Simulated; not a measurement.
# Calculated records

## YFeBr5, from a guessed structure to a relaxed one

The structure is orthorhombic, space group Immm (No. 71). Conventional cell: a = 5.409 Å, b = 8.958 Å, c = 10.460 Å, α = 90.00°, β = 90.00°, γ = 90.00°. Nearest to Y lie 6 Br at 2.70 to 2.87 Å. Nearest to Br lie 2 Y at 2.70 Å. Nearest to Br lie 1 Fe at 2.36 Å and 1 Y at 2.87 Å. Br has 1 Y at 2.76 Å nearest. Nearest to Fe lie 2 Br at 2.36 Å. Farther neighbours and most contacts between anions are not listed.

```xyz
7
Lattice="-2.7043 4.4791 5.2299 2.7043 -4.4791 5.2299 2.7043 4.4791 -5.2299" Properties=species:S:1:pos:R:3 pbc="T T T"
Y     0.0000    0.0000    5.2299
Br    0.0000    4.4791    0.0000
Br    0.0000    0.0000    8.1031
Br    0.0000    0.0000    2.3566
Br    2.7043    1.7178    0.0000
Br    0.0000    2.7613    5.2299
Fe    0.0000    0.0000    0.0000
```

| Property | Result |
| --- | --- |
| method | DFT, PBE, plane-wave PAW, files of the set soft_1, scalar-relativistic, ferromagnetic start, cell and ions relaxed at zero pressure; PAW set soft_1 (and 1 further level or step) |
| program | unnamed code |
| settings of one run | cutoff 420 eV, 6×6×6 k-mesh, Fermi-Dirac occupations, smearing width 0.05 eV, collinear spin, PAW set soft 1, starting moments 0 0 0 0 0 0 3 μB |
| cost | 2 runs, 2.4 min in all on 4 threads of Arm Neoverse V2, shared host (the runs of this entry) |
| notes | The run is spin-polarised, with a total moment of 4.00 μB a cell (absolute 4.05). |
| space group, relaxed | Immm |
| conventional cell | a = 5.409, b = 8.958, c = 10.460 Å; α = 90.0°, β = 90.0°, γ = 90.0° |
| volume per atom | 36.20 Å³ (guess 40.62) |
| total moment | 4.00 μB in the cell of 7 atoms |

YFeBr5 relaxes to Immm with a = 5.409, b = 8.958 and c = 10.460 Å. The guessed volume was 12 % too large.

[Logs are printed without paths, hosts, clocks, repeated set-up lines and the standing remarks that a program may print on its own settings, such as how far it seeks lower states.]

[Hosts, paths, dates, database ids (printed as entryN), source tags and the programs' standing remarks are cut or masked in the printed files.]
